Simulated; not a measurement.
**Bands, cutoff and cost in G0W0 for SnSeS (1T monolayer)**

How do accuracy and time trade against each other in G0W0 on SnSeS (1T monolayer)?

Calculated with an electronic-structure code; G0W0 on PBE, plane waves, PAW; PAW set soft_1.

**1. Starting point**

The cell holds 3 atoms: 1 Sn, 1 S and 1 Se. Cell: a = 3.748 Å, b = 3.748 Å, c = 29.400 Å, α = 90.0°, β = 90.0°, γ = 120.0°. Vacuum lies along c.

The structure was relaxed with PBE-D3(BJ). The runs that relaxed it are not among those shown. The Coulomb interaction is cut off across the vacuum.

**2. 175 empty bands, screening to 36 eV**

G0W0 replaces the xc potential by the self-energy, built once from these orbitals. Only a window of levels is corrected, while the sums run over the empty bands that the input names. This step takes PAW set soft_1 files.

Input file input.yaml:

```yaml
crystal:
  lattice:
    - [3.7481287437, 0.0, 0.0]
    - [-1.8740643718, 3.2459747087, 0.0]
    - [0.0, 0.0, 29.4]
  atoms:
    - { symbol: Sn, position: [0.0, 0.0, 0.5026622062] }
    - { symbol: S, position: [0.3333333333, 0.6666666667, 0.5523845853] }
    - { symbol: Se, position: [0.6666666667, 0.3333333333, 0.4476154147] }
  periodic: [true, true, false]
kpoints:
  mp_grid: { grid: [6, 6, 1] }
hamiltonian:
  xc: pbe
  pseudopotentials: { kind: paw, paw: { folder: soft_1 } }
scf:
  occupations: { method: fixed }
gw:
  n_empty_bands: 175
  ecut_chi: 36
  qp_bands: [v2, c2]
  qp_kpoints: band_edges
  screening: { model: contour_deformation }
```

Command:

```bash
dft run input.yaml --threads 4 --pin off --max-ram 17510MiB --backend cpu --events-out ev --progress --plain --runs-dir out
```

Numbers of over 12 decimals in the logs are rounded to 6 here.

Output:

```text
Engine: dft, aarch64-unknown-linux-gnu
Pseudopotentials: kind: paw
Pseudopotential: Sn, paw, valence charge 14, recommended cutoff 420 eV (normal), soft_1/Sn.paw
Pseudopotential: S, paw, valence charge 6, recommended cutoff 420 eV (normal), soft_1/S.paw
Pseudopotential: Se, paw, valence charge 16, recommended cutoff 420 eV (normal), soft_1/Se.paw
Functional definition: PBE
  parameter kappa = 0.804
  parameter beta = 0.066725
  exchange = pbe_x(kappa = kappa, mu = beta*pi^2/3)
  correlation = pbe_c(beta = beta)
Crystal: 3 atoms, lattice volume = 357.690 Å³
Basis set: ecut = 420 eV, 7023 PW (Γ)
Bands: 22, of which v1, the nominal top of the filled ones, is band 18 counted from 1 (17 counted from 0)
Symmetry: 6 space group operations
Space group: P3m1 (ITA 156), of the structure as read, at distance tolerance 7.1e-5 Å
k-points: 7 of 36 (time reversal used)
Non-local potential: Sn, projectors of the file, l = 0: 2, l = 1: 2, l = 2: 2, l = 3: 1
Non-local potential: S, projectors of the file, l = 0: 2, l = 1: 2, l = 2: 1
Non-local potential: Se, projectors of the file, l = 0: 2, l = 1: 2, l = 2: 3, l = 3: 1
PAW form: soft (Blöchl's): semilocal exchange-correlation on the pseudo side does not see the compensation charge
PAW one-centre angular grid: Sn, 590 points (default); XC on 64 Gauss nodes
PAW one-centre angular grid: S, 110 points (default); XC on 64 Gauss nodes
PAW one-centre angular grid: Se, 590 points (default); XC on 64 Gauss nodes
Initial density: superposition of atomic densities (neutral atoms: chi_scale 0, normalization atom)
Initial wavefunctions: pseudopotential atomic-orbital guess
Functional: x = pbe(κ = 0.804, μ = 0.219515), c = pbe(β = 0.066725)
SCF iter   1: F=—  HF=-12396.870534 eV  |F-HF|=—  |Δ(HF+E_count)|=         —  Δρ=1.60e-2  dr2=1.50e0  ethr=3.10e-3  ⟨swp⟩=7.9  Hψ=814  notcnv=0  defer=13
preconditioner: auto → none  [insulator: Δε(μ)=1.190 eV  Ē_g=15.374 eV  n_scr=16 (ndim 8)  ℏωp=10.0 eV  f_vac=0.763  ε∞_Penn≈1.4]
SCF iter   2: F=—  HF=-12396.610351 eV  |F-HF|=—  |Δ(HF+E_count)|=   2.60e-1  Δρ=9.01e-3  dr2=1.11e0  ethr=3.10e-3  ⟨swp⟩=5.0  Hψ=419  notcnv=0  defer=12
SCF iter   3: F=—  HF=-12396.705922 eV  |F-HF|=—  |Δ(HF+E_count)|=   9.56e-2  Δρ=8.05e-3  dr2=2.28e0  ethr=3.07e-3  ⟨swp⟩=5.4  Hψ=318  notcnv=0  defer=13
SCF iter   4: F=—  HF=-12396.470830 eV  |F-HF|=—  |Δ(HF+E_count)|=   2.35e-1  Δρ=3.76e-3  dr2=7.12e-2  ethr=3.07e-3  ⟨swp⟩=4.4  Hψ=270  notcnv=0  defer=13
SCF iter   5: F=—  HF=-12396.461652 eV  |F-HF|=—  |Δ(HF+E_count)|=   9.18e-3  Δρ=1.78e-3  dr2=7.31e-3  ethr=1.98e-4  ⟨swp⟩=4.4  Hψ=292  notcnv=0  defer=14
SCF iter   6: F=—  HF=-12396.462276 eV  |F-HF|=—  |Δ(HF+E_count)|=   6.24e-4  Δρ=3.09e-4  dr2=2.35e-4  ethr=2.03e-5  ⟨swp⟩=3.6  Hψ=264  notcnv=0  defer=14
SCF iter   7: F=—  HF=-12396.462338 eV  |F-HF|=—  |Δ(HF+E_count)|=   6.19e-5  Δρ=6.58e-5  dr2=1.66e-5  ethr=6.52e-7  ⟨swp⟩=3.9  Hψ=354  notcnv=0  defer=14
SCF iter   8: F=—  HF=-12396.462342 eV  |F-HF|=—  |Δ(HF+E_count)|=   3.83e-6  Δρ=2.08e-5  dr2=1.02e-6  ethr=4.60e-8  ⟨swp⟩=3.4  Hψ=313  notcnv=0  defer=14
SCF iter   9: F=—  HF=-12396.462343 eV  |F-HF|=—  |Δ(HF+E_count)|=   8.03e-7  Δρ=6.10e-6  dr2=1.01e-7  ethr=2.84e-9  ⟨swp⟩=3.1  Hψ=306  notcnv=0  defer=14
SCF iter  10: F=-12396.462343 eV  HF=-12396.462343 eV  |F-HF|=4.07e-9  |Δ(HF+E_count)|=   3.99e-8  Δρ=1.13e-6  dr2=7.78e-9  ethr=2.78e-10  ⟨swp⟩=15.7  Hψ=904  notcnv=0
SCF 1 converged in 10 iterations: F = -12396.462343 eV  dr2 = 7.78e-9
  greatest PAW one-centre occupation: 1.000 electrons in one spin orbital (limit 2), on the Se atom at site 2 (counted from 0), in its partial waves of l = 2
NSCF: frozen V_eff on 7 k-points
G₀W₀ screening: q 1/7
[... further progress lines ...]
SCF converged after 10 iterations
Free energy (F): -12396.462343 eV
Harris-Foulkes:  -12396.462343 eV  (|F-HF|=4.07e-9)
Internal energy: -12396.462343 eV  (E = F + TS)
E sigma→0 (E₀):  -12396.462343 eV
Fermi energy:    -6.152149 eV
--- Per-component energies (eV) ---
  E_band       = -979.523490
  E_kinetic    = 383.867968
  E_local      = -60991.581341  (includes V_loc(G=0)·N_el)
  E_nonlocal   = -174.819854
  E_hartree    = 30289.704692
  E_xc         = -298.572840
  E_vxc        = -251.758116  (∫ρ·V_xc dr)
  E_paw        = -7110.344838  (= ΣΔE_a)
  E_vpaw       = -524.637580  (= ΣTr[D̂ρ^β])
  E_aug_tail   = -0.000080  (compensation charges beyond the density's cutoff)
  E_ewald      = 25505.283951
  E_smearing   = -0.000000  (= −TS)
  E_closure    = 0.000000  (closes the sum)
  Σ components = -12396.462343   (vs F -12396.462343, Δ=0.00e0)
--- Band table (eV; the first three rows and the last of 7) ---
  k-point 0: bands = [... 14 lower, -7.0841, -7.0841, -6.1521, -6.1521, -4.4241, -2.8354, -1.3237, -1.3237]
  k-point 1: bands = [... 14 lower, -7.5874, -7.4506, -7.2030, -6.2309, -3.8195, -2.0925, -1.0540, -0.7684]
  k-point 2: bands = [... 14 lower, -8.4899, -8.3126, -7.0000, -6.4735, -4.6924, -1.8209, -0.5639, -0.2086]
  k-point 6: bands = [... 14 lower, -9.8217, -9.5444, -7.1866, -7.0375, -4.1596, -0.7465, -0.6381, 0.6052]
--- G₀W₀: contour deformation, 7 samples at zero and on the imaginary axis and 3 off it, 36 q-points, 175 empty bands' worth ---
  eigenvalues of the whole cell's RPA ε∞ on this k-mesh (on a slab, of 1 + 4πα/V) = 1.1646, 2.9675, 2.9675; static W/v taken at q = 0 is 0.538385
  gw.qp_kpoints: band_edges: 5 of 7 stored k-points solved, in 1 pass; an edge of the gap read off the rows below is read off those points alone
    valence top: of the k-points left out ik 4 came nearest to being solved in a further pass, in band 18 (counted from 1, as in the quasiparticle table): it holds the edge there only if its correction is more favourable than any solved in that band by at least 0.582 eV; those differ by 0.140 eV
    conduction bottom: of the k-points left out ik 5 came nearest to being solved in a further pass, in band 19 (counted from 1, as in the quasiparticle table): it holds the edge there only if its correction is more favourable than any solved in that band by at least 0.872 eV; those differ by 0.166 eV
    ik  band        ε_KS         Σx   Σc(E_QP)       V_xc       Z   E_QP_lin       E_QP  E_QP is
     0    17     -6.1521   -17.6267     1.8942   -15.5570  0.7319    -6.3286    -6.3276  root
     0    18     -6.1521   -17.6267     1.8942   -15.5570  0.7319    -6.3286    -6.3276  root
     0    19     -4.4241   -11.0856    -2.6106   -14.6204  0.7633    -3.4706    -3.4999  root
     0    20     -2.8354    -8.1679    -3.4059   -12.3822  0.7722    -2.0046    -2.0269  root
     1    17     -7.2030   -16.8989     2.5227   -14.0236  0.7069    -7.5616    -7.5555  root
     1    18     -6.2309   -17.6654     1.9434   -15.5471  0.7290    -6.4068    -6.4058  root
     1    19     -3.8195   -11.7211    -2.8115   -15.5789  0.7438    -2.7227    -2.7731  root
     1    20     -2.0925    -7.7547    -3.4333   -12.0035  0.7680    -1.2589    -1.2770  root
     2    17     -7.0000   -17.3388     2.4913   -14.5230  0.7111    -7.3291    -7.3244  root
     2    18     -6.4735   -17.6462     2.0520   -15.3877  0.7232    -6.6815    -6.6800  root
     2    19     -4.6924   -10.7058    -2.6625   -14.3062  0.7525    -3.7200    -3.7545  root
     2    20     -1.8209    -7.8097    -3.5001   -12.1402  0.7628    -0.9732    -0.9904  root
     3    17     -6.9797   -17.3413     2.4227   -14.5962  0.7104    -7.3063    -7.3021  root
     3    18     -6.5977   -17.6408     2.1052   -15.3143  0.7198    -6.8209    -6.8190  root
     3    19     -5.2160   -10.6489    -2.4716   -14.0012  0.7551    -4.3043    -4.3354  root
     3    20     -1.9293    -7.6562    -3.5102   -11.9790  0.7758    -1.0878    -1.1166  root
     6    17     -7.1866   -17.3294     2.5614   -14.4597  0.7007    -7.4994    -7.4947  root
     6    18     -7.0375   -17.1856     2.3111   -14.5594  0.7125    -7.3571    -7.3526  root
     6    19     -4.1596   -11.1236    -2.8040   -14.9430  0.7397    -3.0980    -3.1442  root
     6    20     -0.7465    -7.8390    -3.7099   -12.4278  0.7580     0.1755     0.1325  root
```

It took 62 s on 4 threads of Arm Neoverse V1, shared host; peak memory 1.7 GiB; 3.9 min of CPU time.

Reading the cycles: dr2 is the Hartree energy of the density residual (eV), the measure of convergence; HF is the Harris–Foulkes estimate of the energy, which meets the free energy F at convergence.

Numbers from this step:

```yaml
bands_summed: 193
plane_waves_in_the_screening_matrix: 167
q_points_in_the_mesh: 36
g0w0_gap_on_the_mesh: 1.992 eV
k_of_the_valence_top: 0, 0, 0
k_of_the_conduction_bottom: 0, -0.5, 0
starting_gap_on_the_mesh: 0.9362 eV
z_at_the_valence_top: 0.7319
z_at_the_conduction_bottom: 0.7551
least_direct_g0w0_gap_on_the_computed_points: 2.484 eV
```

The gap on the mesh goes from 0.94 eV to 1.99 eV, a correction of +1.06 eV. Between the two edge states, bare exchange in place of the xc potential would open the gap by 5.42 eV, and correlation takes back 4.37 eV.

**3. 425 empty bands, screening to 65 eV**

Another rung: the empty bands reach about as high as the screening cutoff, so the two stay in balance.

Edit input.yaml of step 2 so:

```diff
@@ -17,5 +17,6 @@
   occupations: { method: fixed }
+  convergence: { dr2_threshold: 1.0e-10 }
 gw:
-  n_empty_bands: 175
-  ecut_chi: 36
+  n_empty_bands: 425
+  ecut_chi: 65.0
   qp_bands: [v2, c2]
```

Output:

```text
[...]
Crystal: 3 atoms, lattice volume = 357.690 Å³
Basis set: ecut = 420 eV, 7023 PW (Γ)
Bands: 22, of which v1, the nominal top of the filled ones, is band 18 counted from 1 (17 counted from 0)
Symmetry: 6 space group operations
[...]
k-points: 7 of 36 (time reversal used)
[...]
SCF iter   1: F=—  HF=-12396.870534 eV  |F-HF|=—  |Δ(HF+E_count)|=         —  Δρ=1.60e-2  dr2=1.50e0  ethr=3.10e-3  ⟨swp⟩=7.9  Hψ=814  notcnv=0  defer=13
[...]
SCF iter  14: F=-12396.462343 eV  HF=-12396.462343 eV  |F-HF|=7.28e-11  |Δ(HF+E_count)|=  2.18e-11  Δρ=3.65e-8  dr2=3.77e-11  ethr=1.00e-12  ⟨swp⟩=2.6  Hψ=418  notcnv=0
SCF 1 converged in 14 iterations: F = -12396.462343 eV  dr2 = 3.77e-11
[...]
NSCF: frozen V_eff on 7 k-points
G₀W₀ screening: q 1/7
[... further progress lines ...]
SCF converged after 14 iterations
Free energy (F): -12396.462343 eV
[...]
Internal energy: -12396.462343 eV  (E = F + TS)
E sigma→0 (E₀):  -12396.462343 eV
Fermi energy:    -6.152153 eV
[...]
--- Band table (eV; the first three rows and the last of 7) ---
  k-point 0: bands = [... 14 lower, -7.0841, -7.0841, -6.1522, -6.1522, -4.4241, -2.8354, -1.3237, -1.3237]
  k-point 1: bands = [... 14 lower, -7.5874, -7.4507, -7.2030, -6.2309, -3.8195, -2.0925, -1.0540, -0.7684]
  k-point 2: bands = [... 14 lower, -8.4899, -8.3126, -7.0000, -6.4735, -4.6924, -1.8209, -0.5639, -0.2086]
  k-point 6: bands = [... 14 lower, -9.8217, -9.5445, -7.1866, -7.0375, -4.1596, -0.7465, -0.6381, 0.6052]
[...]
0    17     -6.1522   -17.6267     1.6092   -15.5570  0.7253    -6.6201    -6.6126  root
     0    18     -6.1522   -17.6267     1.6092   -15.5570  0.7253    -6.6201    -6.6126  root
     0    19     -4.4241   -11.0856    -2.8644   -14.6204  0.7575    -3.7436    -3.7537  root
     0    20     -2.8354    -8.1679    -3.6214   -12.3822  0.7699    -2.2314    -2.2425  root
     1    17     -7.2030   -16.8989     2.2946   -14.0236  0.7023    -7.8016    -7.7836  root
     1    18     -6.2309   -17.6654     1.6662   -15.5471  0.7221    -6.6901    -6.6829  root
     1    19     -3.8195   -11.7210    -3.1100   -15.5789  0.7382    -3.0497    -3.0716  root
     1    20     -2.0925    -7.7547    -3.6578   -12.0035  0.7672    -1.4939    -1.5016  root
[...]
6    17     -7.1866   -17.3294     2.3357   -14.4597  0.6948    -7.7353    -7.7206  root
     6    18     -7.0375   -17.1856     2.0772   -14.5594  0.7071    -7.6021    -7.5866  root
     6    19     -4.1596   -11.1236    -3.0864   -14.9430  0.7345    -3.4065    -3.4267  root
     6    20     -0.7465    -7.8389    -3.9484   -12.4278  0.7532    -0.0859    -0.1061  root
```

Run time: 5.2 min. Hardware: 4 threads; peak memory 4.3 GiB; 20 min of CPU time.

This step gave:

- bands summed: 443
- plane waves in the screening matrix: 465
- q-points in the mesh: 36
- G0W0 gap on the mesh: 2.019 eV
- k of the valence top: 0, 0, 0
- k of the conduction bottom: 0, -0.5, 0
- starting gap on the mesh: 0.9362 eV
- Z at the valence top: 0.7253
- Z at the conduction bottom: 0.7505
- least direct G0W0 gap on the computed points: 2.479 eV

Against the run with 6×6×1 mesh, 175 empty bands, screening to 36 eV, PAW set soft_1 files, the gap moves by +0.03 eV.

**4. Convergence and cost**

Times are wall times on 4 threads of Arm Neoverse V1, shared host, good to a factor of about two.

| mesh | files | frequency | bands summed | cutoff (eV) | start (eV) | G0W0 (eV) | time | host memory (GiB) |
| --- | --- | --- | --- | --- | --- | --- | --- | --- |
| 6×6×1 | PAW set soft_1 | contour deformation | 193 | 36 | 0.936 | 1.992 | 62 s | 1.7 |
| 6×6×1 | PAW set soft_1 | contour deformation | 443 | 65 | 0.936 | 2.019 | 5.2 min | 4.3 |

How the two edges are built up, in eV (the quasiparticle level is the starting level plus Σx plus Σc less Vxc):

| run | edge | start | Σx | Σc | Vxc | Z | QP |
| --- | --- | --- | --- | --- | --- | --- | --- |
| 193 bands | valence top | -6.15 | -17.63 | 1.89 | -15.56 | 0.73 | -6.33 |
| 193 bands | conduction bottom | -5.22 | -10.65 | -2.47 | -14.00 | 0.76 | -4.34 |
| 443 bands | valence top | -6.15 | -17.63 | 1.61 | -15.56 | 0.73 | -6.61 |
| 443 bands | conduction bottom | -5.22 | -10.65 | -2.73 | -14.00 | 0.75 | -4.59 |

**5. What came out**

```
193 bands, 36 eV                    : 1.992 eV
443 bands, 65 eV                    : 2.019 eV
estimated limit in bands and cutoff : 2.04 eV
mesh and start                      : 6×6×1, PBE
```

A line in one over the bands through the two rungs gives 2.04 eV, +0.02 eV from the top rung; with two points alone it is an unchecked estimate. The rungs stand 0.05 eV (193 bands) and 0.02 eV (443 bands) from it. From 193 to 443 bands the gap moves by +0.03 eV while the time grows 5.1-fold. Σc changes by −0.29 eV at the valence top and −0.26 eV at the conduction bottom, so the levels themselves move more than the gap between them. Gaps are over the mesh's points; an edge off the mesh would be missed. The mesh in the plane is coarse for a sheet; gap and any exciton binding can still move on denser ones. The many-body steps are scalar-relativistic: spin-orbit coupling is not in them.

[Paths, hosts, dates, memory and timing lines, banners, echoed tables and standing remarks are left out of the program output.]

[Logs are printed without paths, hosts, clocks, repeated set-up lines and the standing remarks that a program may print on its own settings, such as how far it seeks lower states.]

[Runs of the session that timed out or met a known fault of the program may be left out.]

[Cells called generated may have been cut or substituted from an entry of the Crystallography Open Database or the Materials Project.]

[Hosts, paths, dates, database ids (printed as entryN), source tags and the programs' standing remarks are cut or masked in the printed files.]
